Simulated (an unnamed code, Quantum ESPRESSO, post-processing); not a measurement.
# Thickness dependence of honeycomb AsSb, part 3 of 7

Wanted: polarisability and band edges of honeycomb AsSb, layer by layer.

Quantum ESPRESSO 7.5; plane-wave DFT, PBE, PseudoDojo norm-conserving pseudopotentials; geometry by the unnamed code with PAW datasets.

So far. Step 3 (Self-consistent run, 1 layer: no field): The run needed 11 iterations to bring the estimated error under 1e-09 Ry; the largest force on any atom, held or free, is 0.04 eV/Å. Step 6 (Electrostatic potential, 1 layer): The slope in the vacuum is 0.100 eV/Å for an applied 0.10 V/Å, as it should be.

## (7) Band structure, 1 layer: no field

The density is frozen and the levels are solved along a path.

n1.f0.bands.in reads:

```
&control
  prefix = 'n1.f0.bands'
  outdir = './out'
  pseudo_dir = './pseudo'
  calculation = 'bands'
  tefield = .true.
  dipfield = .true.
/
&system
  ibrav = 0
  nat = 2
  ntyp = 2
  ecutwfc = 76
  ecutrho = 304
  occupations = 'smearing'
  smearing = 'fd'
  degauss = 0.004
  edir = 3
  emaxpos = 0.97
  eopreg = 0.04
  eamp = 0.0
  nbnd = 19
/
&electrons
  conv_thr = 1e-07
  mixing_beta = 0.4
  electron_maxstep = 120
  mixing_mode = 'local-TF'
/
ATOMIC_SPECIES
  Sb  121.7600  Sb.dojo-sr-pbe-0.4.1-standard.upf
  As  74.9216  As.dojo-sr-pbe-0.4.1-standard.upf
CELL_PARAMETERS angstrom
  3.86951629028936 0.00000000000000 -0.00000000000000
  -1.93475814514468 3.35109940774830 0.00000000000000
  -0.00000000000000 -0.00000000000000 18.52000000000000
ATOMIC_POSITIONS crystal
  Sb  0.666666666667 0.333333333333 0.459381604359
  As  0.333333333333 0.666666666667 0.540618395641
K_POINTS crystal_b
4
  0.0000000000 0.0000000000 0.0000000000 12
  0.5000000000 0.0000000000 0.0000000000 12
  0.3333333333 0.3333333333 0.0000000000 12
  0.0000000000 0.0000000000 0.0000000000 1
```

Run with:

```
> cp -r out/n1.f0.save out/n1.f0.bands.save
> cp out/n1.f0.xml out/n1.f0.bands.xml
> OMP_NUM_THREADS=1 mpirun -n 4 pw.x -nk 4 -in n1.f0.bands.in > n1.f0.bands.out
```

The log of the run:

```text
[banner, memory and clock lines left out]
Program PWSCF v.7.5 starts

          URL

     Presently no symmetry can be used with electric field

     Atomic positions and unit cell read from directory:
     ./out/n1.f0.bands.save/

     G-vector sticks info

     bravais-lattice index     =            0
     lattice parameter (alat)  =       7.3123  a.u.
     unit-cell volume          =    1620.6214 (a.u.)^3
     number of atoms/cell      =            2
     number of atomic types    =            2
     number of electrons       =        30.00
     number of Kohn-Sham states=           19
     kinetic-energy cutoff     =      76.0000  Ry
     charge density cutoff     =     304.0000  Ry
     Exchange-correlation= PBE
                           (   1   4   3   4   0   0   0)

     celldm(1)=   7.312326  celldm(2)=   0.000000  celldm(3)=   0.000000
     celldm(4)=   0.000000  celldm(5)=   0.000000  celldm(6)=   0.000000

     crystal axes: (cart. coord. in units of alat)
               a(1) = (   1.000000   0.000000  -0.000000 )
               a(2) = (  -0.500000   0.866025   0.000000 )
               a(3) = (  -0.000000  -0.000000   4.786128 )

     reciprocal axes: (cart. coord. in units 2 pi/alat)
               b(1) = (  1.000000  0.577350  0.000000 )
               b(2) = (  0.000000  1.154701  0.000000 )
               b(3) = (  0.000000  0.000000  0.208937 )

     PseudoPot. # 1 for Sb read from file:
     ./pseudo/Sb.dojo-sr-pbe-0.4.1-standard.upf
     Pseudo is Norm-conserving + core correction, Zval = 15.0
     Generated using ONCVPSP code by D. R. Hamann
     Using radial grid of 1434 points,  6 beta functions with:
                l(1) =   0
                l(2) =   0
                l(3) =   1
                l(4) =   1
                l(5) =   2
                l(6) =   2

     PseudoPot. # 2 for As read from file:
     ./pseudo/As.dojo-sr-pbe-0.4.1-standard.upf
     Pseudo is Norm-conserving + core correction, Zval = 15.0
     Generated using ONCVPSP code by D. R. Hamann
     Using radial grid of 1358 points,  6 beta functions with:
                l(1) =   0
                l(2) =   0
                l(3) =   1
                l(4) =   1
                l(5) =   2
                l(6) =   2

     atomic species   valence    mass     pseudopotential
     Sb               15.00   121.76000     Sb( 1.00)
     As               15.00    74.92160     As( 1.00)

     No symmetry found

   Cartesian axes

     site n.     atom                  positions (alat units)
         1        Sb     tau(   1) = (   0.5000000   0.2886751   2.1986591  )
         2        As     tau(   2) = (  -0.0000000   0.5773503   2.5874688  )

     number of k points=    37  Fermi-Dirac smearing, width (Ry)=  0.0040
                       cart. coord. in units 2pi/alat
        k(    1) = (   0.0000000   0.0000000   0.0000000), wk =   0.0540541
        k(    2) = (   0.0416667   0.0240563   0.0000000), wk =   0.0540541
        k(    3) = (   0.0833333   0.0481125   0.0000000), wk =   0.0540541
        k(    4) = (   0.1250000   0.0721688   0.0000000), wk =   0.0540541
        k(    5) = (   0.1666667   0.0962250   0.0000000), wk =   0.0540541
        k(    6) = (   0.2083333   0.1202813   0.0000000), wk =   0.0540541
        k(    7) = (   0.2500000   0.1443376   0.0000000), wk =   0.0540541
        k(    8) = (   0.2916667   0.1683938   0.0000000), wk =   0.0540541
        k(    9) = (   0.3333333   0.1924501   0.0000000), wk =   0.0540541
        k(   10) = (   0.3750000   0.2165064   0.0000000), wk =   0.0540541
        k(   11) = (   0.4166667   0.2405626   0.0000000), wk =   0.0540541
        k(   12) = (   0.4583333   0.2646189   0.0000000), wk =   0.0540541
        k(   13) = (   0.5000000   0.2886751   0.0000000), wk =   0.0540541
        k(   14) = (   0.4861111   0.3127314   0.0000000), wk =   0.0540541
        k(   15) = (   0.4722222   0.3367877   0.0000000), wk =   0.0540541
        k(   16) = (   0.4583333   0.3608439   0.0000000), wk =   0.0540541
        k(   17) = (   0.4444444   0.3849002   0.0000000), wk =   0.0540541
        k(   18) = (   0.4305556   0.4089564   0.0000000), wk =   0.0540541
        k(   19) = (   0.4166667   0.4330127   0.0000000), wk =   0.0540541
        k(   20) = (   0.4027778   0.4570690   0.0000000), wk =   0.0540541
        k(   21) = (   0.3888889   0.4811252   0.0000000), wk =   0.0540541
        k(   22) = (   0.3750000   0.5051815   0.0000000), wk =   0.0540541
        k(   23) = (   0.3611111   0.5292377   0.0000000), wk =   0.0540541
        k(   24) = (   0.3472222   0.5532940   0.0000000), wk =   0.0540541
        k(   25) = (   0.3333333   0.5773503   0.0000000), wk =   0.0540541
        k(   26) = (   0.3055556   0.5292377   0.0000000), wk =   0.0540541
        k(   27) = (   0.2777778   0.4811252   0.0000000), wk =   0.0540541
        k(   28) = (   0.2500000   0.4330127   0.0000000), wk =   0.0540541
        k(   29) = (   0.2222222   0.3849002   0.0000000), wk =   0.0540541
        k(   30) = (   0.1944444   0.3367877   0.0000000), wk =   0.0540541
        k(   31) = (   0.1666667   0.2886751   0.0000000), wk =   0.0540541
        k(   32) = (   0.1388889   0.2405626   0.0000000), wk =   0.0540541
        k(   33) = (   0.1111111   0.1924501   0.0000000), wk =   0.0540541
        k(   34) = (   0.0833333   0.1443376   0.0000000), wk =   0.0540541
        k(   35) = (   0.0555556   0.0962250   0.0000000), wk =   0.0540541
        k(   36) = (   0.0277778   0.0481125   0.0000000), wk =   0.0540541
        k(   37) = (   0.0000000   0.0000000   0.0000000), wk =   0.0540541

     Dense  grid:   145161 G-vectors     FFT dimensions: (  45,  45, 200)

     The potential is recalculated from file :
     ./out/n1.f0.bands.save/charge-density

     Adding external electric field

     Computed dipole along edir(3) :
        Dipole               -0.0452 Ry au,         -0.1149 Debye
        Dipole field         -0.0004 Ry au,

        Potential amp.        0.0236 Ry
        Total length         33.5978 bohr

     Starting wfcs are   18 randomized atomic wfcs +    1 random wfcs

     Band Structure Calculation
     Davidson diagonalization with overlap

     ethr =  3.33E-10,  avg # of iterations = 36.9

     End of band structure calculation

          k = 0.0000 0.0000 0.0000 ( 18175 PWs)   bands (ev):

   -36.9436 -36.9436 -36.9093 -36.9093 -36.8962 -30.3994 -30.3994 -30.3319
   -30.3319 -30.3162 -14.2264  -8.5824  -2.4254  -1.9440  -1.9440  -0.2207
     1.3703   1.3703   2.6469

          k = 0.0417 0.0241 0.0000 ( 18159 PWs)   bands (ev):

   -36.9436 -36.9435 -36.9094 -36.9093 -36.8961 -30.3994 -30.3991 -30.3321
[...]
k = 0.1667 0.0962 0.0000 ( 18113 PWs)   bands (ev):

   -36.9435 -36.9430 -36.9094 -36.9093 -36.8958 -30.4000 -30.3953 -30.3343
   -30.3324 -30.3139 -13.9102  -8.5930  -3.8472  -2.5082  -2.3150   0.1659
     1.6825   1.8682   3.0547

          k = 0.2083 0.1203 0.0000 ( 18129 PWs)   bands (ev):

   -36.9434 -36.9428 -36.9094 -36.9093 -36.8956 -30.4004 -30.3933 -30.3354
   -30.3327 -30.3128 -13.7367  -8.6454  -4.3380  -2.7241  -2.3015  -0.1025
     1.9037   2.0075   3.2199

          k = 0.2500 0.1443 0.0000 ( 18126 PWs)   bands (ev):

   -36.9434 -36.9426 -36.9095 -36.9094 -36.8955 -30.4008 -30.3912 -30.3366
   -30.3330 -30.3116 -13.5296  -8.7538  -4.7270  -2.9309  -2.3397  -0.3135
     1.9304   2.1043   3.3960

          k = 0.2917 0.1684 0.0000 ( 18140 PWs)   bands (ev):

   -36.9433 -36.9424 -36.9095 -36.9094 -36.8954 -30.4012 -30.3891 -30.3378
   -30.3333 -30.3104 -13.2936  -8.9330  -4.9910  -3.1181  -2.4545  -0.4247
     1.7926   2.1582   3.6274

          k = 0.3333 0.1925 0.0000 ( 18122 PWs)   bands (ev):

   -36.9433 -36.9421 -36.9096 -36.9093 -36.8952 -30.4016 -30.3871 -30.3389
   -30.3335 -30.3092 -13.0360  -9.1803  -5.1270  -3.2785  -2.6438  -0.4320
     1.5800   2.1787   3.8937

          k = 0.3750 0.2165 0.0000 ( 18134 PWs)   bands (ev):

   -36.9433 -36.9419 -36.9097 -36.9093 -36.8951 -30.4020 -30.3854 -30.3399
   -30.3337 -30.3082 -12.7700  -9.4703  -5.1555  -3.4075  -2.8748  -0.3652
     1.3611   2.1788   4.0196

          k = 0.4167 0.2406 0.0000 ( 18118 PWs)   bands (ev):

   -36.9433 -36.9417 -36.9096 -36.9093 -36.8950 -30.4023 -30.3840 -30.3406
   -30.3339 -30.3074 -12.5195  -9.7579  -5.1150  -3.5016  -3.1009  -0.2664
     1.1744   2.1701   3.9404

          k = 0.4583 0.2646 0.0000 ( 18122 PWs)   bands (ev):

   -36.9432 -36.9416 -36.9096 -36.9094 -36.8949 -30.4024 -30.3832 -30.3410
   -30.3340 -30.3070 -12.3269  -9.9810  -5.0553  -3.5588  -3.2711  -0.1793
     1.0458   2.1615   3.8453

          k = 0.5000 0.2887 0.0000 ( 18132 PWs)   bands (ev):

   -36.9432 -36.9415 -36.9096 -36.9094 -36.8950 -30.4025 -30.3829 -30.3412
   -30.3341 -30.3068 -12.2516 -10.0679  -5.0273  -3.5780  -3.3358  -0.1440
     0.9988   2.1580   3.8075

          k = 0.4861 0.3127 0.0000 ( 18134 PWs)   bands (ev):

   -36.9433 -36.9416 -36.9096 -36.9093 -36.8949 -30.4024 -30.3830 -30.3412
   -30.3341 -30.3068 -12.2459 -10.0694  -5.0299  -3.6137  -3.3347  -0.0923
     0.9989   2.1311   3.8188

          k = 0.4722 0.3368 0.0000 ( 18144 PWs)   bands (ev):

   -36.9433 -36.9416 -36.9096 -36.9094 -36.8949 -30.4021 -30.3832 -30.3411
   -30.3342 -30.3068 -12.2287 -10.0740  -5.0392  -3.7097  -3.3319   0.0486
     1.0010   2.0594   3.8529

          k = 0.4583 0.3608 0.0000 ( 18154 PWs)   bands (ev):

   -36.9433 -36.9416 -36.9097 -36.9094 -36.8949 -30.4016 -30.3836 -30.3410
   -30.3344 -30.3067 -12.2006 -10.0824  -5.0604  -3.8385  -3.3282   0.2359
     1.0163   1.9663   3.9111

          k = 0.4444 0.3849 0.0000 ( 18158 PWs)   bands (ev):

   -36.9432 -36.9417 -36.9097 -36.9094 -36.8949 -30.4009 -30.3841 -30.3409
   -30.3347 -30.3067 -12.1619 -10.0954  -5.1013  -3.9677  -3.3251   0.3931
     1.0822   1.8817   3.9962

          k = 0.4306 0.4090 0.0000 ( 18152 PWs)   bands (ev):

   -36.9431 -36.9418 -36.9097 -36.9094 -36.8949 -30.4001 -30.3847 -30.3407
   -30.3350 -30.3066 -12.1135 -10.1140  -5.1695  -4.0691  -3.3248   0.4369
     1.2437   1.8339   4.1135

          k = 0.4167 0.4330 0.0000 ( 18174 PWs)   bands (ev):

   -36.9430 -36.9419 -36.9097 -36.9094 -36.8949 -30.3992 -30.3854 -30.3405
   -30.3354 -30.3066 -12.0568 -10.1393  -5.2658  -4.1266  -3.3301   0.3745
     1.4519   1.8532   4.2709

          k = 0.4028 0.4571 0.0000 ( 18194 PWs)   bands (ev):

   -36.9429 -36.9420 -36.9097 -36.9094 -36.8949 -30.3982 -30.3862 -30.3402
   -30.3358 -30.3065 -11.9936 -10.1718  -5.3799  -4.1392  -3.3440   0.2616
     1.6007   1.9757   4.4779

          k = 0.3889 0.4811 0.0000 ( 18158 PWs)   bands (ev):

   -36.9428 -36.9420 -36.9097 -36.9094 -36.8949 -30.3971 -30.3870 -30.3400
   -30.3362 -30.3064 -11.9269 -10.2110  -5.4960  -4.1153  -3.3697   0.1367
     1.6787   2.1597   4.7422

          k = 0.3750 0.5052 0.0000 ( 18180 PWs)   bands (ev):

   -36.9427 -36.9421 -36.9097 -36.9094 -36.8949 -30.3961 -30.3878 -30.3397
   -30.3366 -30.3064 -11.8610 -10.2545  -5.5991  -4.0656  -3.4092   0.0226
     1.7349   2.3218   5.0636

          k = 0.3611 0.5292 0.0000 ( 18158 PWs)   bands (ev):

   -36.9426 -36.9422 -36.9096 -36.9093 -36.8949 -30.3952 -30.3885 -30.3395
   -30.3369 -30.3063 -11.8022 -10.2974  -5.6789  -4.0008  -3.4614  -0.0662
     1.7838   2.4294   5.4149

          k = 0.3472 0.5533 0.0000 ( 18174 PWs)   bands (ev):

   -36.9425 -36.9423 -36.9097 -36.9094 -36.8949 -30.3946 -30.3890 -30.3393
   -30.3371 -30.3063 -11.7593 -10.3313  -5.7288  -3.9362  -3.5169  -0.1217
     1.8215   2.4817   5.4901

          k = 0.3333 0.5774 0.0000 ( 18210 PWs)   bands (ev):

   -36.9425 -36.9424 -36.9097 -36.9094 -36.8949 -30.3944 -30.3892 -30.3393
   -30.3372 -30.3062 -11.7426 -10.3452  -5.7457  -3.9040  -3.5462  -0.1403
     1.8372   2.4940   5.4705

          k = 0.3056 0.5292 0.0000 ( 18188 PWs)   bands (ev):

   -36.9426 -36.9422 -36.9097 -36.9094 -36.8949 -30.3951 -30.3887 -30.3395
   -30.3369 -30.3063 -11.8206 -10.2750  -5.6791  -4.0409  -3.4172  -0.0700
     1.7524   2.4877   5.5317

          k = 0.2778 0.4811 0.0000 ( 18168 PWs)   bands (ev):

   -36.9427 -36.9421 -36.9097 -36.9094 -36.8949 -30.3964 -30.3879 -30.3396
   -30.3363 -30.3066 -12.0406 -10.0690  -5.4892  -4.2954  -3.1696   0.1187
     1.5172   2.4986   5.2570

          k = 0.2500 0.4330 0.0000 ( 18154 PWs)   bands (ev):

   -36.9429 -36.9421 -36.9097 -36.9094 -36.8950 -30.3977 -30.3875 -30.3396
   -30.3356 -30.3072 -12.3431  -9.7767  -5.1971  -4.5413  -2.9020   0.3796
     1.2383   2.4800   4.7717

          k = 0.2222 0.3849 0.0000 ( 18132 PWs)   bands (ev):

   -36.9430 -36.9421 -36.9096 -36.9094 -36.8951 -30.3988 -30.3879 -30.3391
   -30.3349 -30.3080 -12.6746  -9.4525  -4.8507  -4.6943  -2.6522   0.6201
     1.0431   2.4059   4.3488

          k = 0.1944 0.3368 0.0000 ( 18114 PWs)   bands (ev):

   -36.9431 -36.9422 -36.9096 -36.9093 -36.8952 -30.3995 -30.3889 -30.3384
   -30.3342 -30.3091 -13.0025  -9.1427  -4.8178  -4.3606  -2.4516   0.6311
     1.1234   2.3104   3.9883

          k = 0.1667 0.2887 0.0000 ( 18088 PWs)   bands (ev):

   -36.9431 -36.9424 -36.9095 -36.9093 -36.8953 -30.3999 -30.3904 -30.3374
   -30.3336 -30.3104 -13.3077  -8.8876  -4.7357  -3.8852  -2.3240   0.5655
     1.2585   2.2590   3.6810

          k = 0.1389 0.2406 0.0000 ( 18094 PWs)   bands (ev):

   -36.9432 -36.9426 -36.9095 -36.9094 -36.8955 -30.4000 -30.3923 -30.3361
   -30.3331 -30.3119 -13.5782  -8.7125  -4.4826  -3.3933  -2.2744   0.5722
     1.2441   2.2531   3.4226

          k = 0.1111 0.1925 0.0000 ( 18110 PWs)   bands (ev):

   -36.9433 -36.9429 -36.9094 -36.9094 -36.8956 -30.3999 -30.3944 -30.3349
   -30.3327 -30.3132 -13.8067  -8.6172  -4.0619  -2.9217  -2.2849   0.6586
     1.1110   2.1682   3.1943

          k = 0.0833 0.1443 0.0000 ( 18104 PWs)   bands (ev):

   -36.9434 -36.9431 -36.9094 -36.9093 -36.8958 -30.3998 -30.3963 -30.3337
   -30.3323 -30.3144 -13.9884  -8.5801  -3.5070  -2.5123  -2.3255   0.7618
     0.9507   1.9334   2.9739

          k = 0.0556 0.0962 0.0000 ( 18113 PWs)   bands (ev):

   -36.9435 -36.9433 -36.9093 -36.9093 -36.8960 -30.3996 -30.3979 -30.3327
   -30.3321 -30.3154 -14.1200  -8.5746  -2.8731  -2.3778  -2.1955   0.5026
     1.0842   1.6368   2.7935

          k = 0.0278 0.0481 0.0000 ( 18157 PWs)   bands (ev):

   -36.9436 -36.9435 -36.9094 -36.9093 -36.8961 -30.3995 -30.3990 -30.3321
   -30.3320 -30.3160 -14.1997  -8.5795  -2.4140  -2.2568  -2.0068   0.0514
     1.2828   1.4344   2.6833

          k = 0.0000 0.0000 0.0000 ( 18175 PWs)   bands (ev):

   -36.9436 -36.9436 -36.9093 -36.9093 -36.8962 -30.3994 -30.3994 -30.3319
   -30.3319 -30.3162 -14.2264  -8.5824  -2.4254  -1.9440  -1.9440  -0.2207
     1.3703   1.3703   2.6469

     XML data file, pseudopotentials, collected wavefunctions

```

Read from the output:

* dipole along the normal: -0.02392 e·Å
* valence top, on the run's zero: -1.944 eV
* conduction bottom, on the run's zero: -0.4320 eV

Band numbers count within the set of bands kept for display. Electronic bands along the path, in eV, zero at the highest filled level of the SCF mesh; v1 is the highest filled band, c1 the lowest empty one:

```tsv
point	v4	v3	v2	v1	c1	c2	c3	c4
Γ	-6.64	-0.48	0.00	0.00	1.72	3.31	3.31	4.59
halfway	-6.81	-2.78	-0.99	-0.40	1.63	3.87	4.05	5.34
M	-8.12	-3.08	-1.63	-1.39	1.80	2.94	4.10	5.75
halfway	-8.20	-3.32	-2.18	-1.39	2.32	3.40	3.80	6.21
K	-8.40	-3.80	-1.96	-1.60	1.80	3.78	4.44	7.41
halfway	-6.94	-2.79	-1.94	-0.38	2.51	3.20	4.20	5.62
Γ	-6.64	-0.48	0.00	0.00	1.72	3.31	3.31	4.59
```

The electronic bands as a text plot (rows in eV, shown from -8.0 to 4.6 only):

```
    4.3 |+          +++++++++++      +++++++++++++++++++++      +
    3.8 |    +++++++++         +++++++++++++              ++++
    3.3 |++++++       +++++      +++        ++++  ++++++++  +++++
    2.8 |                  ++++++               ++++++++++++
    2.2 |   +++++              +++++++      ++++            ++++
    1.7 |+++     ++++++++++++++       ++++++                    +
    1.2 |
    0.7 |
    0.1 |***                                                  ***
   -0.4 |*************                            ***************
   -0.9 |   *    **********                   ****      **  **
   -1.4 |    **       ************************        **  **
   -2.0 |      **              *************        **  **
   -2.5 |        *                          ********  **
   -3.0 |         *****************           ********
   -3.5 |                          ***********
   -4.1 |
   -4.6 |
   -5.1 |
   -5.6 |
   -6.2 |
   -6.7 |***********                                *************
   -7.2 |           ****                          **
   -7.7 |               ***                   ****
         Γ                   M           K                      Γ
```

Along this path the valence top lies at Γ and the conduction bottom between Γ and M.

## (8) Polarisability from the dipole between 0 and 0.1 V/A, 1 layer

This step gave:

```
change of slope in the vacuum : 0.09999 eV/Å
polarisability a cell         : 4.389 Å³
sheet polarisability 4πα/A    : 4.254 Å
```

Table of change of the potential energy, second field less first by z:

```tsv
z (Å)	change of the potential energy, second field less first (eV)
0.0	-0.344
0.5	-0.651
1.0	-0.601
1.5	-0.551
2.0	-0.501
2.5	-0.451
3.0	-0.401
3.5	-0.351
4.0	-0.301
4.5	-0.251
5.0	-0.201
5.5	-0.153
6.0	-0.106
6.5	-0.0642
7.0	-0.0310
7.5	-0.0110
8.0	-0.00266
8.5	8.1e-4
9.0	8.6e-4
9.5	-7.8e-4
10.0	-7.4e-4
10.5	0.00355
11.0	0.0162
11.5	0.0431
12.0	0.0819
12.5	0.127
13.0	0.175
13.5	0.225
14.0	0.274
14.5	0.324
15.0	0.374
15.5	0.424
16.0	0.474
16.5	0.524
17.0	0.574
17.5	0.624
18.0	0.606
```

(Continued in part 4 of 7.)

[Logs are printed without paths, hosts, clocks, repeated set-up lines and the standing remarks that a program may print on its own settings, such as how far it seeks lower states.]

[Hosts, paths, dates, database ids (printed as entryN), source tags and the programs' standing remarks are cut or masked in the printed files.]

[Maps of the electrostatic potential energy from the unnamed code leave out the sawtooth potential of an applied field or a dipole correction, so their vacuum need not be flat; planar profiles and work functions include it.]
